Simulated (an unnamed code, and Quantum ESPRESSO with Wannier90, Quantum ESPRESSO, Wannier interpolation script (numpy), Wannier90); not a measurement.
# 2H FeI2 monolayer in the unnamed code and in Quantum ESPRESSO with Wannier90

Aim: run one cell of 2H FeI2 monolayer through two programs and see how far the Hall conductivities agree, and at what cost.

Calculated with the unnamed code, and Quantum ESPRESSO with Wannier90; PBE, plane waves, spinors with spin–orbit coupling; Wannier interpolation.

## (1) The starting structure

The cell holds 3 atoms: 1 Fe and 2 I. Cell: a = 3.453 Å, b = 3.453 Å, c = 16.510 Å, α = 90.0°, β = 90.0°, γ = 120.0°. own sheet built from covalent radii, 13 A of vacuum; start for a relaxation. Vacuum lies along c.

 

## (2) Coarse relaxation

The built sheet is only a guess, so atoms and in-plane cell are relaxed first, cheaply: no spin–orbit coupling and a coarse mesh. The height of the cell is held.

The input, input.yaml:

```yaml
crystal:
  lattice:
    - [3.45254, 0.0, 0.0]
    - [-1.72627, 2.989987, 0.0]
    - [0.0, 0.0, 16.51]
  atoms:
    - { symbol: Fe, position: [0.0, 0.0, 0.5], spin: 4.0 }
    - { symbol: I, position: [0.33333333, 0.66666667, 0.60629756] }
    - { symbol: I, position: [0.33333333, 0.66666667, 0.39370244] }
magnetization:
  spin_polarized: true
kpoints:
  mp_grid: { grid: [6, 6, 1] }
scf:
  occupations: { method: fermi_dirac, width: 0.05 }
  max_iter: 100
hamiltonian:
  xc: pbe
relax:
  adjacent_minimum: "off"
  f_tol: 0.05
  max_steps: 40
  cell: { fix: [c, alpha, beta] }
```

Launch:

```console
$ dft run input.yaml --threads 4 --pin off --max-ram 10240MiB --backend cpu --events-out ev --progress --plain --runs-dir out
```

Numbers of over 12 decimals in the logs are rounded to 6 here.

The program printed:

```text
Engine: dft, aarch64-unknown-linux-gnu
Pseudopotentials: kind: paw
Pseudopotential: Fe, paw, valence charge 16, recommended cutoff 420 eV (normal), Fe.paw
Pseudopotential: I, paw, valence charge 17, recommended cutoff 420 eV (normal), I.paw
Functional definition: PBE
  parameter kappa = 0.804
  parameter beta = 0.066725
[...]
cell:  # Å, volume = 213.9458 Å³
    - [3.868236, 0, 0.0]
    - [-1.934118, 3.349991, 0.0]
    - [0.0, 0.0, 16.51]
  atoms:
    - { symbol: Fe, position: [3.7007434429898756e-17, 3.289549685743081e-17, 0.5] }
    - { symbol: I, position: [0.333333, 0.666667, 0.607041] }
    - { symbol: I, position: [0.333333, 0.666667, 0.392959] }
[key lines of the parts left out:]
SCF converged after 11 iterations
Magnetization: 3.9999 μB (27.0000 up, 23.0000 down)
Free energy (F): -19506.287262 eV
Fermi energy:    0.684278 eV
P = ⅓ Tr σ = -0.0027 GPa (-0.027 kbar)
```

Elapsed: 23 s, on 4 threads of Arm Neoverse V1, shared host; peak memory 0.59 GiB; 74 s of CPU time.

Relaxation path:

| step | energy less that of the first step (eV) | largest force component (eV/Å) | pressure (GPa) | volume (Å³) |
| --- | --- | --- | --- | --- |
| 1 | 0.0000 | 0.9733 | 5.81 | 170.43 |
| 2 | -0.5829 | 0.1932 | 1.80 | 187.44 |
| 3 | -0.7755 | 0.4001 | 0.92 | 205.30 |
| 4 | -0.8038 | 0.0434 | 0.13 | 209.51 |
| 5 | -0.8045 | 0.0050 | -0.01 | 210.75 |
| 6* | -0.8238 | 0.0026 | 0.19 | 210.75 |
| 7 | -0.8263 | 0.0003 | 0.05 | 213.16 |
| 8 | -0.8264 | 0.0006 | 0.00 | 213.95 |
| 9* | -0.8266 | 0.0006 | 0.00 | 213.95 |

Relaxation steps marked * repeat the geometry before them on a plane-wave basis chosen anew for their cell, so energy and pressure can jump there.

The run keeps the 12 symmetry operations that it works with, so distortions that break them were not tested.

| cell as run | before | after | change |
| --- | --- | --- | --- |
| a (Å) | 3.453 | 3.868 | +12.0 % |
| b (Å) | 3.453 | 3.868 | +12.0 % |

The atoms that moved most (Å, along periodic axes as changes of fractional coordinates times the final cell, across vacuum about the mean position):

| atom | dx | dy | dz | length |
| --- | --- | --- | --- | --- |
| I2 | 0.000 | 0.000 | 0.012 | 0.012 |
| I3 | 0.000 | 0.000 | -0.012 | 0.012 |

Final coordinates:

```
Fe I
1.0
     3.86824    0.00000    0.00000
    -1.93412    3.34999    0.00000
     0.00000    0.00000   16.51000
Fe I
1 2
Direct
  0.00000 0.00000 0.50000
  0.33333 0.66667 0.60704
  0.33333 0.66667 0.39296
```

## (3) Relaxation

A finer mesh and a tighter force limit finish the relaxation; a new start also renews the basis for the changed cell.

input.yaml, the sections that differ from step 2:

```yaml
crystal:
  lattice:
    - [3.8682361861, 0.0, 0.0]
    - [-1.9341180931, 3.349990805, 0.0]
    - [0.0, 0.0, 16.51]
  atoms:
    - { symbol: Fe, position: [0.0, 0.0, 0.5], spin: 4.0 }
    - { symbol: I, position: [0.3333333333, 0.6666666667, 0.607040544] }
    - { symbol: I, position: [0.3333333333, 0.6666666667, 0.392959456] }
kpoints:
  mp_grid: { grid: [7, 7, 1] }
relax:
  adjacent_minimum: "off"
  f_tol: 0.01
  max_steps: 60
  cell: { fix: [c, alpha, beta] }
# magnetization, scf, hamiltonian: as in step 2
```

The program printed:

```text
[...]
Crystal: 3 atoms, lattice volume = 213.946 Å³
Basis set: ecut = 420 eV, 4243 PW (Γ), exchange–correlation on 54×54×240 points (8 copies of the dense FFT grid, shifted against one another)
Bands: 33, of which v1, the nominal top of the filled ones, is band 25 counted from 1 (24 counted from 0)
Symmetry: 12 space group operations
[...]
--- Relaxed structure (1 steps of the walk, 1 accepted, 1 SCFs on fresh bases) ---
[...]
cell:  # Å, volume = 213.9458 Å³
    - [3.868236, 2.8867468642304342e-11, 0.0]
    - [-1.934118, 3.349991, 0.0]
    - [0.0, 0.0, 16.51]
  atoms:
    - { symbol: Fe, position: [0.0, -2.8783559898885975e-17, 0.500000] }
    - { symbol: I, position: [0.333333, 0.666667, 0.607041] }
    - { symbol: I, position: [0.333333, 0.666667, 0.392959] }
[key lines of the parts left out:]
SCF converged after 9 iterations
Magnetization: 3.9999 μB (27.0000 up, 23.0000 down)
Free energy (F): -19506.288857 eV
Fermi energy:    0.683518 eV
P = ⅓ Tr σ = -0.0078 GPa (-0.078 kbar)
```

It took 6.5 s on 4 threads; peak memory 0.61 GiB; 24 s of CPU time.

Little changed from the start: no atom moved by 0.005 Å and no cell edge by 0.1 %.

The relaxations use PAW potentials, the runs below norm-conserving ones.

## (4) SCF on spinors, the unnamed code

Anomalous and spin Hall currents need spin–orbit coupling here, so the states are spinors from the start. The run fixes the density and the energy scale for the windows of the Wannier step. With the coupling on, the direction of the moments lowers the symmetry and decides which components may be finite. A path through the zone is solved too, as a test for the model.

Starting order: parallel moments, majority spin along (0.00, 0.00, 1.00).

The input, input.yaml:

```yaml
crystal:
  lattice:
    - [3.8682361861, 0.0, 0.0]
    - [-1.9341180931, 3.349990805, 0.0]
    - [0.0, 0.0, 16.51]
  atoms:
    - { symbol: Fe, position: [0.0, 0.0, 0.5], spin: 4.0, spin_axis: [0.0, 0.0, 1.0] }
    - { symbol: I, position: [0.3333333333, 0.6666666667, 0.607040544] }
    - { symbol: I, position: [0.3333333333, 0.6666666667, 0.392959456] }
kpoints:
  mp_grid: { grid: [6, 6, 1] }
  band_path:
    path:
      - [0.0, 0.0, 0.0]
      - [0.5, 0.0, 0.0]
      - [0.3333333333, 0.3333333333, 0.0]
      - [0.0, 0.0, 0.0]
    npoints: 15
scf:
  occupations: { method: fermi_dirac, width: 0.05 }
  n_extra_bands: 8
  max_iter: 120
hamiltonian:
  xc: pbe
  pseudopotentials: { kind: nc_fr }
magnetization:
  noncollinear: true
  spin_orbit: true
basis:
  ecutwfc: 980.0
output:
  write_bands: true
  eigenvalues: true
checkpoint:
  write: ck
```

The program printed:

```text
Warning: basis.ecutwfc = 980 eV is below the records' recommended 1224.512381 eV, and the density's cutoff is lower with it unless basis.ecutrho_ratio is high enough to keep the records' density cutoff: compare with a run at a higher cutoff
[...]
Crystal: 3 atoms, lattice volume = 213.946 Å³
Basis set: ecut = 980 eV, 14857 PW (Γ)
[...]
k-point 0: bands = [... 26 lower, -0.8938, -0.3958, -0.2052, -0.0882, 0.7427, 0.8046, 0.9630, 1.1359, ... 4 higher]
  k-point 1: bands = [... 26 lower, -1.3939, -1.0006, -0.4895, -0.2600, 0.5457, 0.6560, 0.8013, 1.1460, ... 4 higher]
  k-point 2: bands = [... 26 lower, -1.5771, -1.1543, -0.7151, -0.4146, 0.3880, 0.4214, 1.0705, 1.3185, ... 4 higher]
  k-point 9: bands = [... 26 lower, -1.9542, -1.7438, -0.7542, -0.0064, 0.0481, 0.6082, 1.0895, 1.4067, ... 4 higher]
[key lines of the parts left out:]
SCF converged after 17 iterations
Magnetization: |M| = 3.9752 μB,  M = (-0.0000, +0.0000, +3.9752) μB
Free energy (F): -4114.736930 eV
Fermi energy:    0.008492 eV
```

Elapsed: 85 s, on 4 threads; peak memory 2.4 GiB.

Read from the output:

```yaml
fermi_energy: 0.008492 eV
gap_the_smaller_of_mesh_and_path: 0.055 eV
magnetization: 3.975 μB
```

The run ends ferromagnetic, in the typed pattern.

The cutoff lies under the one recommended for these potentials, to save time; total energies need not be converged at it.

## (5) Topological invariants

The run restarts from the converged density, follows the filled states over planes of the zone, and reads parities where the symmetry of the state allows it.

input.yaml, the sections that differ from step 4:

```yaml
kpoints:
  mp_grid: { grid: [6, 6, 1] }
checkpoint:
  read: ck
output:
  topological_invariants: true
# crystal, scf, hamiltonian, magnetization, basis: as in step 4
```

The program printed:

```text
[...]
Crystal: 3 atoms, lattice volume = 213.946 Å³
Basis set: ecut = 980 eV, 14857 PW (Γ)
Bands: 38, of which v1, the nominal top of the filled ones, is band 30 counted from 1 (29 counted from 0)
Symmetry: 6 space group operations + 6 with time reversal
[...]
k-points: 10 of 36 (time reversal used)
[...]
smallest direct gap kept (no minimum is searched for): 0.0534 eV, known to 1.3e-2 eV, at k = (0.6663, 0.6663, 0.0000) in reciprocal vectors
  plane       C
  k3 = 0      –   in a cell that reaches it, or an image of one, bands 30 and 31 are not found separated: smallest gap kept 0.0534 eV, known to 1.3e-2 eV, at k = (0.6663, 0.6663, 0.0000) in reciprocal vectors
[key lines of the parts left out:]
Converged-ψ floor refinement (derivative, response, wavefunction or occupation consumer): ⟨swp⟩=8.8  Hψ=1618  notcnv=0
SCF converged after 3 iterations
Magnetization: |M| = 3.9752 μB,  M = (-0.0000, +0.0000, +3.9752) μB
Free energy (F): -4114.736930 eV
Fermi energy:    0.008544 eV
```

Elapsed: 84 s, on 4 threads; peak memory 2.3 GiB.

Planes of the zone:

| normal | place | result |
| --- | --- | --- |
| b3 | centre | bands touch or are unresolved |

The lowest 30 bands and the next ones touch, or come too close for this mesh to tell, so no index of the whole zone is read.

## (6) The Wannier set

The dense sums are done on a tight-binding model made from this coarse mesh. The frozen window covers the Fermi energy, where the model has to be best; the outer window reaches high to give the trial orbitals states to project on.

Trial orbitals: Fe 4s, Fe 3d, I 5s and I 5p (28 spinor functions). The windows are counted from the Fermi energy of the run before: outer to 10.0 eV above it, frozen to 2.2 eV.

input.yaml, as its differences from that of step 5:

```diff
@@ -25,3 +25,12 @@
   read: ck
+  post_process_only: true
 output:
-  topological_invariants: true
+  wannier:
+    kmesh: [4, 4, 1]
+    projections:
+      - { species: Fe, l: s, shell: 4 }
+      - { species: Fe, l: d, shell: 3 }
+      - { species: I, l: s, shell: 5 }
+      - { species: I, l: p, shell: 5 }
+    seedname: w
+    disentanglement: { window: [-13.95, 10.02], frozen_window: [-13.95, 2.21] }
```

The program printed:

```text
[...]
Crystal: 3 atoms, lattice volume = 213.946 Å³
Basis set: ecut = 980 eV, 14857 PW (Γ)
Bands: 38, of which v1, the nominal top of the filled ones, is band 30 counted from 1 (29 counted from 0)
Symmetry: 6 space group operations + 6 with time reversal
[...]
k-points: 10 of 36 (time reversal used)
Projection manifold: j_resolved (fully-relativistic pseudo-atomic orbitals)
[...]
--- Band table (eV; the first three rows and the last of 10) ---
  k-point 0: bands = [... 26 lower, -0.8938, -0.3958, -0.2052, -0.0882, 0.7427, 0.8046, 0.9630, 1.1359, ... 4 higher]
  k-point 1: bands = [... 26 lower, -1.3939, -1.0006, -0.4895, -0.2600, 0.5457, 0.6560, 0.8013, 1.1460, ... 4 higher]
  k-point 2: bands = [... 26 lower, -1.5771, -1.1543, -0.7151, -0.4146, 0.3880, 0.4214, 1.0705, 1.3185, ... 4 higher]
  k-point 9: bands = [... 26 lower, -1.9542, -1.7438, -0.7542, -0.0064, 0.0481, 0.6082, 1.0895, 1.4067, ... 4 higher]
[key lines of the parts left out:]
Magnetization: |M| = 3.9752 μB,  M = (-0.0000, +0.0000, +3.9752) μB
Free energy (F): -4114.736930 eV
Fermi energy:    0.008492 eV
```

The job ended after 67 s (4 threads; peak memory 2 GiB; 4.4 min of CPU time).

The run warns that some states missed the solver's threshold; the test on the path below shows whether that reached the model.

The run wrote the overlaps, projections and energies for the next step.

## (7) Sums over the zone

The Berry curvature peaks sharply where spin–orbit coupling splits states near the Fermi energy, so the sum is repeated on finer meshes, and a temperature smooths the occupation step.

A script picks the subspace from the projections, lowers the spread by a short descent, and takes spin and orbital operators from the orthonormalised projections. Pairs of states closer than 0.02 eV are damped in the spin and orbital sums (the key broadening serves the optics alone). Meshes are rounded to multiples of the Wannier mesh, and the results are averaged over the point group, which imposes its zeros and equalities. The tops of the windows are set anew from the energies on the Wannier mesh. The cell holds 16.5 Å along the normal, vacuum included. Logs give S/cm of that cell; tables and results give the sheet's conductance, and components with a current or field along the normal have no meaning. The axis is that of the majority spin, which the programs print as a positive magnetization.

The input, berry.in:

```
seed = w
model = projections
fermi_energy = 0.02088
temperature = 100
threads = 4
moments = -0.000 0.000 3.200  0.000 -0.000 0.146  -0.000 0.000 0.146
meshes = 48 48 1  104 104 1  156 156 1
reduce_mesh = true
outer_window = -13.95 9.82
frozen_window = -13.95 2.46
subspace_iterations = 15
spread_steps = 150
start = atomic
broadening = 0.2
plane = -0.5 -0.5 -0.0  1 0 0  0 1 0
plane_points = 61
tight_binding_limit = true
bands_file = bands.tsv
path = 0 0 0  0.5 -0 0  0.33333333 0.33333333 0  0 0 0
check_window = 1.53
```

Launch:

```console
$ python berry.py berry.in
```

The program printed:

```text
Wannier interpolation of Berry-phase quantities

 bands 61, functions 28, k-points 16 (4 4 1), neighbours 8
 states in the outer window: 50 to 52; frozen: 26 to 27
 subspace: Omega_I = 32.1062 A^2 after 15 iterations; least singular value of the projections 5.01e-01; spread descent 150 steps; share on the trial orbitals 0.9887
 total spread 38.8495 A^2
   n      centre (A)                     spread (A^2)
   1    0.0000    0.0000    8.2550     3.1900
   2   -0.0001    0.0074    8.2550     3.0697
   3    0.0000    0.0006    8.2550     0.5799
   4   -0.0002    0.0015    8.2550     0.8441
   5    0.0000   -0.0019    8.2550     0.5429
   6    0.0001   -0.0058    8.2550     0.7832
[...]
sums are averaged over 12 operations of the point group (6 with time reversal)

 bands on the path within 1.53 eV of the Fermi level: miss against the run's own, r.m.s. 15.2 meV, largest 58 meV (705 levels)
 model ready after 2 s

 anomalous Hall conductivity at the Fermi level (S/cm)
   mesh            T = 0: yz          zx          xy    |  T: yz          zx          xy       seconds   points summed
   48   48    1          0.0         0.0        -3.2  |         0.0         0.0       -12.6       0.9      2304
  104  104    1          0.0         0.0         0.0  |         0.0         0.0       -11.8       0.8      2016
  156  156    1          0.0         0.0        -0.5  |         0.0         0.0       -11.8       1.7      4384
 mesh 48 48 1: spin Hall z:xy x:yz y:zx      -7.9      -0.9       0.7; orbital     206.9     -11.1      96.0; Nernst   0.000   0.000  -0.209
 mesh 104 104 1: spin Hall z:xy x:yz y:zx      -7.6      -1.0       0.7; orbital     207.5     -11.1      96.0; Nernst   0.000   0.000  -0.236
 mesh 156 156 1: spin Hall z:xy x:yz y:zx      -7.6      -1.0       0.7; orbital     207.5     -11.1      96.0; Nernst   0.000   0.000  -0.227
 without the off-diagonal position elements, mesh 104 104 1, at T:         0.0         0.0       -11.4
 largest part removed by the averaging on the shifted mesh 48 48 1 (noise of model and mesh): ahc 0, shc 0, ohc 2

 at the Fermi level, T = 100 K: states below 22.000, density of states 0.032 /eV a cell
 anomalous Nernst conductivity yz zx xy (A/(m K)):     0.000     0.000    -0.227
 plasma energies xx yy zz (eV):    0.080    0.080    0.000
 spin moment of the model (muB):    0.000    0.000    4.017
 orbital moment about the atoms (muB):   0.0000   0.0000   0.1978
 spin Hall conductivity ((hbar/e) S/cm); rows current, columns field
   x         0.0        0.0        0.0
             0.0        0.0       -1.0
             0.0       -0.7        0.0
   y         0.0        0.0        1.0
             0.0        0.0        0.0
             0.7        0.0        0.0
   z         0.0       -7.6        0.0
             7.6        0.0        0.0
             0.0        0.0        0.0
 orbital (atom-centred) Hall conductivity ((hbar/e) S/cm); rows current, columns field
   x         0.0        0.0        0.0
             0.0        0.0      -11.1
             0.0      -96.0        0.0
   y         0.0        0.0       11.1
             0.0        0.0        0.0
            96.0        0.0        0.0
   z         0.0      207.5        0.0
          -207.5        0.0        0.0
             0.0        0.0        0.0
[...]
curvature map on 61 x 61 points: largest |Omega| x y z (A^2)        0.0        0.0      940.3

 done after 8 s
```

Wall time 8.1 s (4 threads); peak memory 0.13 GiB.

The model follows the run's bands within 1.53 eV of the Fermi energy to 15 meV r.m.s. and 58 meV at worst, inside the 50 and 400 meV that were set as limits.

On the meshes from coarse to fine the Hall conductance at 100 K reads -0.054, -0.050 and -0.050 e²/h. The value is small.

On the meshes from coarse to fine the spin Hall component z:xy at 100 K reads -0.034, -0.032 and -0.032 (hbar/e) e²/h. The value is small.

T = 100 K, mesh [156, 156, 1]. The anomalous Hall conductivity, xy by shift of the Fermi energy, zero at the neutral filling:

| shift of the Fermi energy (eV) | anomalous Hall conductivity, xy (e²/h) |
| --- | --- |
| -1.50 | -0.555 |
| -1.40 | -0.522 |
| -1.30 | -0.705 |
| -1.20 | -0.913 |
| -1.10 | -0.86 |
| -1.00 | -0.631 |
| -0.90 | 0.211 |
| -0.80 | -0.605 |
| -0.65 | -0.685 |
| -0.55 | -0.482 |
| -0.45 | -0.323 |
| -0.35 | -0.295 |
| -0.25 | -0.6 |
| -0.15 | -0.35 |
| -0.05 | -0.325 |
| 0.00 | -0.05 |
| 0.05 | -0.11 |
| 0.15 | -0.12 |
| 0.25 | -0.007 |
| 0.35 | 0.189 |
| 0.45 | -0.231 |
| 0.55 | 0.17 |
| 0.65 | 0.154 |
| 0.80 | 0.406 |
| 0.90 | 0.623 |
| 1.00 | 0.783 |
| 1.10 | 0.788 |
| 1.20 | 0.223 |
| 1.30 | -0.126 |
| 1.40 | -0.009 |
| 1.50 | 0 |

T = 100 K, mesh [156, 156, 1]. Table of spin Hall conductivity, z:xy by shift of the Fermi energy, zero at the neutral filling:

| shift of the Fermi energy (eV) | spin Hall conductivity, z:xy ((hbar/e) e²/h) |
| --- | --- |
| -1.50 | 0.608 |
| -1.35 | 0.528 |
| -1.20 | 0.541 |
| -1.05 | 0.462 |
| -0.95 | 0.181 |
| -0.80 | 0.302 |
| -0.65 | 0.338 |
| -0.50 | 0.186 |
| -0.35 | 0.02 |
| -0.20 | -0.061 |
| -0.05 | -0.156 |
| 0.00 | -0.032 |
| 0.05 | -0.056 |
| 0.20 | -0.034 |
| 0.35 | 0.036 |
| 0.50 | 0.036 |
| 0.65 | 0.067 |
| 0.80 | 0.129 |
| 0.95 | 0.339 |
| 1.05 | 0.438 |
| 1.20 | 0.117 |
| 1.35 | -0.228 |
| 1.50 | -0.011 |

(Part 1 of 2 ends here.)

[Logs and program files are shortened in this print: banners, set-up blocks, solver, clock and traceback lines can be left out without a mark of their own.]

[Logs are printed without paths, hosts, clocks, repeated set-up lines and the standing remarks that a program may print on its own settings, such as how far it seeks lower states.]

[Hosts, paths, dates, database ids (printed as entryN), source tags and the programs' standing remarks are cut or masked in the printed files.]

[Where a cell is said to come from a database of computed structures, the database is the Materials Project.]

[Lattice constants of own cells that a recipe calls measured were typed without a cited source.]

[This study's Quantum ESPRESSO runs used version 7.5.]
